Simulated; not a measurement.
**TePtS monolayer, Janus: from the cell to its phonons**

Aim: the vibrations of TePtS monolayer, Janus, their spectra, and whether the structure is stable.

Main program and level: unnamed code; DFT PBE, scalar-relativistic, plane waves, PAW.

**1. Set-up**

The cell holds 3 atoms: 1 Pt, 1 S and 1 Te. Its edges and angles: a = 3.650 Å, b = 3.650 Å, c = 20.000 Å, α = 90.0°, β = 90.0°, γ = 120.0°. Vacuum lies along c.

**2. Rough relaxation**

A rough relaxation comes first, because large forces or stress need no tight tolerances yet.

The program solves this slab on a cell height of its own, 30.0 Å, in place of the one typed.

File input.yaml:

```yaml
crystal:
  lattice:
    - [3.65, 0.0, 0.0]
    - [-1.825, 3.16099, 0.0]
    - [0.0, 0.0, 20.0]
  atoms:
    - { symbol: Pt, position: [0.0, 0.0, 0.5] }
    - { symbol: S, position: [0.333333, 0.666667, 0.575] }
    - { symbol: Te, position: [0.666667, 0.333333, 0.42] }
  periodic: [true, true, false]
kpoints:
  mp_grid: { grid: [6, 6, 1] }
hamiltonian:
  xc: pbe
scf:
  occupations: { method: gaussian, width: 0.1 }
output:
  forces: true
  stress: true
  eigenvalues: true
relax:
  adjacent_minimum: "off"
  f_tol: 0.05
  max_steps: 80
  cell: { stress_2d_tol: 0.02 }
```

Started as:

```sh
dft run input.yaml --threads 8 --pin off --max-ram 14336MiB --backend cpu --events-out ev --progress --plain --runs-dir out
```

Numbers of over 12 decimals in the logs are rounded to 6 here.

Output:

```text
[...]
F+E_penalty+E_count = -20405.86104549 eV   max|allowed force component| = 9.527e-4 eV/Å   (the final SCF, on the basis selected at the relaxed cell)
  cell:  # Å, volume = 377.9021 Å³
    - [3.813851, 0, 0]
    - [-1.906925, 3.302892, 0]
    - [0, 0, 30.0]
  atoms:
    - { symbol: Pt, position: [4.934382970494269e-19, 0, 0.334956] }
    - { symbol: S, position: [0.333333, 0.666667, 0.374464] }
    - { symbol: Te, position: [0.666667, 0.333333, 0.287247] }
[key lines of the parts left out:]
SCF converged after 11 iterations
Free energy (F): -20405.861045 eV
Fermi energy:    -5.086426 eV
P = ½ c Tr σ = 0.0033 N/m
```

Wall time 4.8 s (8 threads of Intel Xeon Platinum 8488C (Sapphire Rapids), shared host); peak memory 0.86 GiB.

Step by step:

```csv
step,energy less that of the first step (eV),largest force component (eV/Å),volume (Å³)
1,0.0000,1.9565,346.13
2,-0.3027,0.0900,350.52
3,-0.3833,0.1628,369.61
4,-0.3920,0.0096,377.66
5,-0.3920,0.0006,377.90
6*,-0.3933,0.0010,377.90
```

Relaxation steps marked * repeat the geometry before them on a plane-wave basis chosen anew for their cell, so energy and pressure can jump there.

The run keeps the 6 symmetry operations that it works with, so distortions that break them were not tested.

```csv
cell as run,before,after,change
a (Å),3.650,3.814,+4.5 %
b (Å),3.650,3.814,+4.5 %
```

The atoms that moved most (Å, along periodic axes as changes of fractional coordinates times the final cell, across vacuum about the mean position):

```csv
atom,dx,dy,dz,length
S2,0.000,0.000,-0.266,0.266
Te3,0.000,0.000,0.217,0.217
Pt1,0.000,0.000,0.049,0.049
```

Final coordinates:

```
Pt S Te
1.0
     3.81385    0.00000    0.00000
    -1.90693    3.30289    0.00000
     0.00000    0.00000   30.00000
Pt S Te
1 1 1
Direct
  0.00000 0.00000 0.33496
  0.33333 0.66667 0.37446
  0.66667 0.33333 0.28725
```

A gap read on the k-mesh alone can miss the band edges.

Numbers from this step:

* gap on the k-mesh: 0.9277 eV
* direct gap on mesh: 1.479 eV
* area per atom: 4.199 Å²

The relaxation ends with a largest force component of 9.5e-4 eV/Å.

**3. Bringing the structure to rest**

The cell and atoms are relaxed, since residual forces and stress would shift the frequencies.

File input.yaml:

```yaml
crystal:
  lattice:
    - [3.8138508446, 0.0, 0.0]
    - [-1.9069254223, 3.3028917177, 0.0]
    - [0.0, 0.0, 30.0]
  atoms:
    - { symbol: Pt, position: [0.0, 0.0, 0.3349555741] }
    - { symbol: S, position: [0.3333333333, 0.6666666667, 0.3744644534] }
    - { symbol: Te, position: [0.6666666667, 0.3333333333, 0.2872466392] }
  periodic: [true, true, false]
kpoints:
  mp_grid: { grid: [9, 9, 1] }
hamiltonian:
  xc: pbe
scf:
  occupations: { method: gaussian, width: 0.02 }
output:
  forces: true
  stress: true
  eigenvalues: true
relax:
  adjacent_minimum: "off"
  f_tol: 0.005
  max_steps: 80
  cell: { stress_2d_tol: 0.02 }
```

Output:

```text
[...]
Crystal: 3 atoms, lattice volume = 377.902 Å³
Basis set: ecut = 420 eV, 7361 PW (Γ), exchange–correlation on 54×54×432 points (8 copies of the dense FFT grid, shifted against one another)
Bands: 24, of which v1, the nominal top of the filled ones, is band 20 counted from 1 (19 counted from 0)
Symmetry: 6 space group operations
[...]
k-points: 12 of 81 (time reversal used)
[...]
° read free of the cell's end (the report's vacuum.weakly_bound_levels)
--- Relaxed structure (4 steps of the walk, 3 accepted, 1 SCFs on fresh bases) ---
[...]
cell:  # Å, volume = 377.3045 Å³
    - [3.810834, 0.0, 0]
    - [-1.905417, 3.300279, 0]
    - [0, 0, 30.0]
  atoms:
    - { symbol: Pt, position: [0, 0, 0.334980] }
    - { symbol: S, position: [0.333333, 0.666667, 0.374554] }
    - { symbol: Te, position: [0.666667, 0.333333, 0.287133] }
[key lines of the parts left out:]
SCF converged after 7 iterations
Free energy (F): -20405.861219 eV
Fermi energy:    -5.072086 eV
P = ½ c Tr σ = -0.0029 N/m
```

Run time: 7 s. Hardware: 8 threads; peak memory 1 GiB.

Little changed from the start: no atom moved by 0.005 Å and no cell edge by 0.1 %.

Numbers from this step:

```yaml
gap_on_the_k_mesh: 0.8924 eV
direct_gap_on_mesh: 1.223 eV
area_per_atom: 4.192 Å²
```

**4. Tight relaxation**

Phonons need a cell at rest on their own settings, so the relaxation is repeated with tight tolerances on forces and stress on the k mesh and occupations of the first response run.

File input.yaml:

```yaml
crystal:
  lattice:
    - [3.8108341679, 0.0, 0.0]
    - [-1.9054170839, 3.300279199, 0.0]
    - [0.0, 0.0, 30.0]
  atoms:
    - { symbol: Pt, position: [0.0, 0.0, 0.3349797078] }
    - { symbol: S, position: [0.3333333333, 0.6666666667, 0.3745541445] }
    - { symbol: Te, position: [0.6666666667, 0.3333333333, 0.2871328144] }
  periodic: [true, true, false]
kpoints:
  mp_grid: { grid: [9, 9, 1] }
hamiltonian:
  xc: pbe
scf:
  occupations: { method: fixed }
output:
  forces: true
  stress: true
  eigenvalues: true
  write_density: true
  write_potential: true
  elf: true
  volumetric_format: npy
relax:
  adjacent_minimum: "off"
  f_tol: 0.001
  max_steps: 60
  cell: { stress_2d_tol: 0.002 }
```

Output:

```text
[...]
Crystal: 3 atoms, lattice volume = 377.305 Å³
Basis set: ecut = 420 eV, 7361 PW (Γ), exchange–correlation on 54×54×432 points (8 copies of the dense FFT grid, shifted against one another)
Bands: 24, of which v1, the nominal top of the filled ones, is band 20 counted from 1 (19 counted from 0)
Symmetry: 6 space group operations
[...]
k-points: 12 of 81 (time reversal used)
[...]
° read free of the cell's end (the report's vacuum.weakly_bound_levels)
--- Relaxed structure (3 steps of the walk, 3 accepted, 1 SCFs on fresh bases) ---
[...]
cell:  # Å, volume = 377.2791 Å³
    - [3.810706, -2.8866557262364923e-11, 0]
    - [-1.905353, 3.300168, 0]
    - [0, 0, 30.0]
  atoms:
    - { symbol: Pt, position: [0, 0, 0.334978] }
    - { symbol: S, position: [0.333333, 0.666667, 0.374559] }
    - { symbol: Te, position: [0.666667, 0.333333, 0.287130] }
[key lines of the parts left out:]
SCF converged after 12 iterations
Free energy (F): -20405.861220 eV
Fermi energy:    -5.518791 eV
P = ½ c Tr σ = -0.0005 N/m
```

The job ended after 5.9 s (8 threads; peak memory 1 GiB; 34 s of CPU time).

Little changed from the start: no atom moved by 0.005 Å and no cell edge by 0.1 %.

Numbers from this step:

* gap on the k-mesh: 0.8928 eV
* direct gap on mesh: 1.224 eV

Electrostatic potential energy in the ac plane at fractional y = 0.000, with atoms of Pt within 0.2 Å of it. With pseudopotentials it is smooth inside the atoms' cores, unlike the true potential.

Ten even steps from '0' (-15 eV) to '9' (1 eV), each cell a mean:
```
99999999999999
99999999999999
99999999999999
99999999999999
99999999999999
99999999999999
99999999999999
99999999999999
99999999999999
99999999999999
99999999999999
99999999999999
99999999999999
99999999999999
88888877788888
00014676763100
11124443454211
88776543456788
88888888888888
99999999999999
99999999999999
99999999999999
99999999999999
99999999999999
```
Columns run along a (3.8 Å; values clipped at the 3rd and 97th percentile), rows up along c (30.0 Å). Atoms in or near the plane, at fractional coordinates: Pt at (0.00, 0.33).

ELF in the ac plane at fractional y = 0.000, with atoms of Pt within 0.2 Å of it. It is the smooth field of the valence electrons, not physical close to the nuclei.

Values, 24 rows by 14 columns, each cell a mean:
```
0.00 0.00 0.00 0.00 0.00 0.00 0.00 0.00 0.00 0.00 0.00 0.00 0.00 0.00
0.00 0.00 0.00 0.00 0.00 0.00 0.00 0.00 0.00 0.00 0.00 0.00 0.00 0.00
0.00 0.00 0.00 0.00 0.00 0.00 0.00 0.00 0.00 0.00 0.00 0.00 0.00 0.00
0.00 0.00 0.00 0.00 0.00 0.00 0.00 0.00 0.00 0.00 0.00 0.00 0.00 0.00
0.00 0.00 0.00 0.00 0.00 0.00 0.00 0.00 0.00 0.00 0.00 0.00 0.00 0.00
0.00 0.00 0.00 0.00 0.00 0.00 0.00 0.00 0.00 0.00 0.00 0.00 0.00 0.00
0.00 0.00 0.00 0.00 0.00 0.00 0.00 0.00 0.00 0.00 0.00 0.00 0.00 0.00
0.00 0.00 0.00 0.00 0.00 0.00 0.00 0.00 0.00 0.00 0.00 0.00 0.00 0.00
0.00 0.00 0.00 0.00 0.00 0.00 0.00 0.00 0.00 0.00 0.00 0.00 0.00 0.00
0.00 0.00 0.00 0.00 0.00 0.00 0.00 0.00 0.00 0.00 0.00 0.00 0.00 0.00
0.00 0.00 0.00 0.00 0.00 0.00 0.00 0.00 0.00 0.00 0.00 0.00 0.00 0.00
0.00 0.00 0.00 0.00 0.00 0.00 0.00 0.00 0.00 0.00 0.00 0.00 0.00 0.00
0.00 0.00 0.00 0.00 0.00 0.00 0.01 0.01 0.01 0.00 0.00 0.00 0.00 0.00
0.00 0.00 0.01 0.02 0.07 0.14 0.20 0.22 0.19 0.11 0.05 0.02 0.01 0.00
0.15 0.14 0.13 0.18 0.33 0.51 0.60 0.62 0.59 0.46 0.28 0.16 0.13 0.14
0.62 0.57 0.46 0.34 0.30 0.34 0.35 0.35 0.35 0.33 0.30 0.37 0.50 0.59
0.52 0.48 0.39 0.36 0.40 0.42 0.39 0.37 0.40 0.43 0.39 0.36 0.42 0.49
0.10 0.11 0.17 0.30 0.47 0.59 0.62 0.63 0.62 0.56 0.43 0.25 0.14 0.11
0.01 0.01 0.02 0.07 0.16 0.29 0.38 0.40 0.36 0.25 0.13 0.05 0.02 0.01
0.00 0.00 0.00 0.00 0.01 0.02 0.03 0.03 0.02 0.01 0.01 0.00 0.00 0.00
0.00 0.00 0.00 0.00 0.00 0.00 0.00 0.00 0.00 0.00 0.00 0.00 0.00 0.00
0.00 0.00 0.00 0.00 0.00 0.00 0.00 0.00 0.00 0.00 0.00 0.00 0.00 0.00
0.00 0.00 0.00 0.00 0.00 0.00 0.00 0.00 0.00 0.00 0.00 0.00 0.00 0.00
0.00 0.00 0.00 0.00 0.00 0.00 0.00 0.00 0.00 0.00 0.00 0.00 0.00 0.00
```
Columns run along a (3.8 Å), rows up along c (30.0 Å). Atoms in or near the plane, at fractional coordinates: Pt at (0.00, 0.33).

Valence density in the ac plane at fractional y = 0.000, with atoms of Pt within 0.2 Å of it. It is the smooth field of the valence electrons, not physical close to the nuclei.

Values in units of 1e0 e/Å³, 24 rows by 14 columns, each cell a mean:
```
0.0 0.0 0.0 0.0 0.0 0.0 0.0 0.0 0.0 0.0 0.0 0.0 0.0 0.0
0.0 0.0 0.0 0.0 0.0 0.0 0.0 0.0 0.0 0.0 0.0 0.0 0.0 0.0
0.0 0.0 0.0 0.0 0.0 0.0 0.0 0.0 0.0 0.0 0.0 0.0 0.0 0.0
0.0 0.0 0.0 0.0 0.0 0.0 0.0 0.0 0.0 0.0 0.0 0.0 0.0 0.0
0.0 0.0 0.0 0.0 0.0 0.0 0.0 0.0 0.0 0.0 0.0 0.0 0.0 0.0
0.0 0.0 0.0 0.0 0.0 0.0 0.0 0.0 0.0 0.0 0.0 0.0 0.0 0.0
0.0 0.0 0.0 0.0 0.0 0.0 0.0 0.0 0.0 0.0 0.0 0.0 0.0 0.0
0.0 0.0 0.0 0.0 0.0 0.0 0.0 0.0 0.0 0.0 0.0 0.0 0.0 0.0
0.0 0.0 0.0 0.0 0.0 0.0 0.0 0.0 0.0 0.0 0.0 0.0 0.0 0.0
0.0 0.0 0.0 0.0 0.0 0.0 0.0 0.0 0.0 0.0 0.0 0.0 0.0 0.0
0.0 0.0 0.0 0.0 0.0 0.0 0.0 0.0 0.0 0.0 0.0 0.0 0.0 0.0
0.0 0.0 0.0 0.0 0.0 0.0 0.0 0.0 0.0 0.0 0.0 0.0 0.0 0.0
0.0 0.0 0.0 0.0 0.0 0.0 0.0 0.0 0.0 0.0 0.0 0.0 0.0 0.0
0.0 0.0 0.0 0.0 0.0 0.0 0.0 0.0 0.0 0.0 0.0 0.0 0.0 0.0
0.1 0.1 0.1 0.1 0.1 0.2 0.2 0.2 0.2 0.1 0.1 0.1 0.1 0.1
6.8 5.5 2.9 1.0 0.4 0.3 0.2 0.2 0.2 0.3 0.5 1.4 3.7 5.9
4.1 3.2 1.7 0.7 0.4 0.3 0.3 0.3 0.3 0.3 0.4 0.9 2.2 3.5
0.1 0.1 0.1 0.1 0.1 0.2 0.2 0.3 0.2 0.2 0.1 0.1 0.1 0.1
0.0 0.0 0.0 0.0 0.0 0.0 0.0 0.0 0.0 0.0 0.0 0.0 0.0 0.0
0.0 0.0 0.0 0.0 0.0 0.0 0.0 0.0 0.0 0.0 0.0 0.0 0.0 0.0
0.0 0.0 0.0 0.0 0.0 0.0 0.0 0.0 0.0 0.0 0.0 0.0 0.0 0.0
0.0 0.0 0.0 0.0 0.0 0.0 0.0 0.0 0.0 0.0 0.0 0.0 0.0 0.0
0.0 0.0 0.0 0.0 0.0 0.0 0.0 0.0 0.0 0.0 0.0 0.0 0.0 0.0
0.0 0.0 0.0 0.0 0.0 0.0 0.0 0.0 0.0 0.0 0.0 0.0 0.0 0.0
```
Columns run along a (3.8 Å), rows up along c (30.0 Å). Atoms in or near the plane, at fractional coordinates: Pt at (0.00, 0.33).

The largest force component left is 0.13 meV/Å, within the tolerances set.

**5. Linear response at the zone centre**

The zone centre comes first: it holds the modes that light can see, as far as symmetry allows. The response to a homogeneous field gives the Born charges and the dielectric tensor, and its change with displacement the Raman tensors.

File input.yaml:

```yaml
crystal:
  lattice:
    - [3.8107060165, 0.0, 0.0]
    - [-1.9053530082, 3.3001682167, 0.0]
    - [0.0, 0.0, 30.0]
  atoms:
    - { symbol: Pt, position: [0.0, 0.0, 0.3349775758] }
    - { symbol: S, position: [0.3333333333, 0.6666666667, 0.37455889] }
    - { symbol: Te, position: [0.6666666667, 0.3333333333, 0.2871302009] }
  periodic: [true, true, false]
kpoints:
  mp_grid: { grid: [9, 9, 1] }
hamiltonian:
  xc: pbe
scf:
  occupations: { method: fixed }
output:
  eigenvalues: true
phonons:
  method: dfpt
  dielectric: true
  raman: true
```

Output:

```text
Warning: phonons.dielectric: true without phonons.rigid_motions: the static dielectric tensor ε⁰ will be withheld (ε∞, Z* and the rows of modes are given); for a crystal or a slab, whose only rigid motions are the translations, set phonons.rigid_motions: translations
[...]
Crystal: 3 atoms, lattice volume = 377.279 Å³
Basis set: ecut = 420 eV, 7361 PW (Γ), exchange–correlation on 54×54×432 points (8 copies of the dense FFT grid, shifted against one another)
Bands: 24, of which v1, the nominal top of the filled ones, is band 20 counted from 1 (19 counted from 0)
Symmetry: 6 space group operations
k-points: 25 of 81 (irreducible under 2 space group operations, time reversal used)
[...]
SCF iter   1: F=—  HF=-20405.861248 eV  |F-HF|=—  |Δ(HF+E_count)|=         —  Δρ=1.49e-3  dr2=9.51e-3  ethr=1.77e-3  ⟨swp⟩=8.4  Hψ=3463  notcnv=0  defer=50
[...]
SCF iter  14: F=-20405.861220 eV  HF=-20405.861220 eV  |F-HF|=2.55e-11  |Δ(HF+E_count)|=  4.00e-11  Δρ=4.10e-8  dr2=2.39e-11  ethr=1.00e-12  ⟨swp⟩=7.2  Hψ=3478  notcnv=0
SCF 1 converged in 14 iterations: F = -20405.861220 eV  dr2 = 2.39e-11
[...]
NSCF: frozen V_eff on 2 k-points
DFPT response loops at Γ: preconditioner auto → none (the input reference at scf.mixing.eps_inf says where Resta's filter doesn't serve); β = 0.50; Broyden in place of MSR1
── the response to a field inside a basis, on 16×16×2 k-points: an SCF that follows is theirs, and a resumed run solves both again ──
Bands: 21, of which v1, the nominal top of the filled ones, is band 20 counted from 1 (19 counted from 0)
k-points: 136
[...]
Eigensolver: Dense (136 Hₖ)
SCF iter   1: F=—  HF=-20405.850979 eV  |F-HF|=—  |Δ(HF+E_count)|=         —  Δρ=9.72e-5  dr2=8.40e-6  ethr=1.00e-1
[...]
SCF iter   8: F=-20405.850983 eV  HF=-20405.850983 eV  |F-HF|=2.18e-11  |Δ(HF+E_count)|=  8.73e-11  Δρ=5.49e-8  dr2=7.71e-12  ethr=1.00e-12
SCF 1 converged in 8 iterations: F = -20405.850983 eV  dr2 = 7.71e-12
[...]
SCF converged after 14 iterations
Free energy (F): -20405.861220 eV
[...]
Internal energy: -20405.861220 eV  (E = F + TS)
E sigma→0 (E₀):  -20405.861220 eV
Fermi energy:    -5.518792 eV
[...]
--- Band table (eV; the first three rows and the last of 25) ---
  k-point 0: bands = [... 16 lower, -7.1894, -5.9737, -5.6220, -5.6220, -2.7039 (-2.7039°), -2.7039 (-2.7039°), -1.6311, -0.5995]
  k-point 1: bands = [... 16 lower, -7.3809, -6.1198, -5.6637, -5.5888, -3.5013, -2.9077, -1.3327, -0.2949]
  k-point 2: bands = [... 16 lower, -7.8199, -6.3505, -5.9532, -5.6189, -4.3951, -3.1523, -0.7161, -0.3171]
  k-point 24: bands = [... 16 lower, -7.9999, -7.2676, -7.0643, -5.9006, -4.3769, -3.5914, -0.2581, 0.5465]
  ° read free of the cell's end (the report's vacuum.weakly_bound_levels)
--- Phonons (Γ-DFPT): 6 representative perturbations + reference, on 25 of 81 k-points (Σ response iterations 30) ---
  k mesh reduced under 2 symmetry operations, with k and −k counted as one. Each operation leaves every solved perturbation unchanged. A smaller set is not considered because the run solves the response to a homogeneous field
  ASR residual: 1.576e-4 → 0.000e0 eV/Å²; symmetrization residual: 1.531e-5 eV/Å²
  ASR residual per site (eV/Å²): 1.58e-4 5.37e-5 1.74e-5
  Γ frequencies (cm⁻¹): 0.00 0.00 0.00 167.30 167.30 177.90 240.86 240.86 285.31
  ε∞ (high-frequency dielectric tensor):
        4.801509     0.000000     0.000000
       -0.000000     4.801509    -0.000000
        0.000000    -0.000000     1.165780
  α∞ (the layer's polarisability for a field applied outside it; Å, Gaussian; ε∞ is over the cell's 30.000 Å):
        9.075435     0.000000     0.000000
       -0.000000     9.075435    -0.000000
        0.000000    -0.000000     0.395771
  ε⁰ (static dielectric tensor): not given — the deck does not say what the cell's rigid motions are, and on a molecule in a box or a wire the rigid rotations would enter the sum over the modes at Γ. For a crystal or a slab, whose only rigid motions are the translations, set phonons.rigid_motions: translations.
  Born effective charges Z* (e; rows j = field, columns β = displacement):
    site 0:
         2.27841   -0.00000    0.00000
         0.00000    2.27841   -0.00000
         0.00000   -0.00000   -0.02575
    site 1:
        -2.18887    0.00000   -0.00000
        -0.00000   -2.18887    0.00000
        -0.00000    0.00000   -0.00413
    site 2:
        -0.08954   -0.00000    0.00000
         0.00000   -0.08954    0.00000
         0.00000   -0.00000    0.02987
  Z* charge neutrality: 9.305e-4 e pre-enforcement
  solved inside a basis spanned on kpoints, on 16×16×2 k-points transformed towards the longest dipole: ε∞ is read to err by 1.8e-2, Z* by 2.0e-2 e (field_mesh: kpoints solves on kpoints); Z* is corrected for what the basis lacks
  Raman tensors (in the event stream and the table raman_tensors.tsv): an entry may err by 5.4e0 Å², one of the second-order susceptibility by 3.0e0 pm/V (basis, points and sum rule); their sum over the sites missed zero by 2.272e-3 Å² ahead of its enforcement
  optical modes at Γ without the LO–TO term, one row a degenerate level:
      ω (cm⁻¹)  modes    IR ((D/Å)²/amu)  static Raman (Å⁴/amu)  depolarisation
        167.30      2             0.0368              2270.7998           0.750
        177.90      1             0.0003              2056.4699           0.121
        240.86      2             8.0895               791.1494           0.750
        285.31      1             0.0000              5802.4790           0.128
```

Elapsed: 5.2 min, on 8 threads; peak memory 3.7 GiB.

The column dr2 measures how far the density is from self-consistency, as an energy; F and HF (Harris–Foulkes) agree once it is small.

This step gave:

* sum-rule residual before enforcement: 1.58e-4 eV/Å²
* miss of the charge sum rule: 9.30e-4 e
* estimated error of the dielectric tensor: 0.01840
* estimated error of the Born charges: 0.01965 e
* point group: 3m
* highest optical mode at the zone centre (no LO-TO term): 285.3 cm⁻¹
* lowest optical zone-centre mode: 167.3 cm⁻¹
* largest Born charge (third of the trace): 1.510 e

Without the LO-TO term. Patterns of degenerate modes are one choice out of their space. Modes at Γ, with each element's share of the kinetic energy:

```csv
mode,frequency (cm⁻¹),symmetry,Pt %,S %,Te %
1,0.0,acoustic,55,9,36
2,0.0,acoustic,55,9,36
3,0.0,acoustic,55,9,36
4,167.3,E,27,10,64
5,167.3,E,27,10,64
6,177.9,A1,32,4,64
7,240.9,E,18,81,1
8,240.9,E,18,81,1
9,285.3,A1,13,87,0
```

Displacements in mode 4 (167.3 cm⁻¹), the largest set to 1:
```
Pt1  0.04 -0.53  0.00
S2   0.06 -0.77  0.00
Te3 -0.07  1.00  0.00
```

Displacements in mode 7 (240.9 cm⁻¹), the largest set to 1:
```
Pt1 -0.05 -0.19  0.00
S2   0.27  1.00  0.00
Te3  0.01  0.04  0.00
```

High-frequency dielectric tensor, averaged over the cell of height 30.0 Å or as lengthened by the program, vacuum included. Tensor:

```csv
,x,y,z
x,4.801,0,0
y,0,4.801,0
z,0,0,1.166
```

Born charge (rows field, columns displacement) (e), principal values of the symmetric part by kind of site:

```csv
atom,atoms with these values,low,middle,high,mean
Pt1,1,-0.03,2.28,2.28,1.51
S2,1,-2.19,-2.19,0.00,-1.46
Te3,1,-0.09,-0.09,0.03,-0.05
```

In full for Te3:

```
-0.09  0.00  0.00
 0.00 -0.09  0.00
 0.00  0.00  0.03
```

Transverse modes. Infrared lines, with heights relative to the strongest:

```csv
position (cm⁻¹),label,relative intensity
167,E,0.5
178,A1,0.0
241,E,100
285,A1,0.0
```

Activity x (w_L - w)^4 (n + 1)/w, 532 nm, 300 K; the tensors are static ones, while 532 nm light lies above the computed direct gap, where resonance would change the heights. Lines of the Raman spectrum (strongest = 100):

```csv
position (cm⁻¹),label,relative intensity
167,E,92
178,A1,76
241,E,18
285,A1,100
```

Before it was imposed, the acoustic sum rule was missed by 1.6e-4 eV/Å² and the charge sum rule by 9.3e-4 e. Small misses are needed for a sound result but don't prove that mesh and cutoff are converged. The lowest optical mode is real, 167 cm⁻¹.

[end of part 1 of 2]

[Logs are printed without paths, hosts, clocks, repeated set-up lines and the standing remarks that a program may print on its own settings, such as how far it seeks lower states.]

[Hosts, paths, dates, database ids (printed as entryN), source tags and the programs' standing remarks are cut or masked in the printed files.]
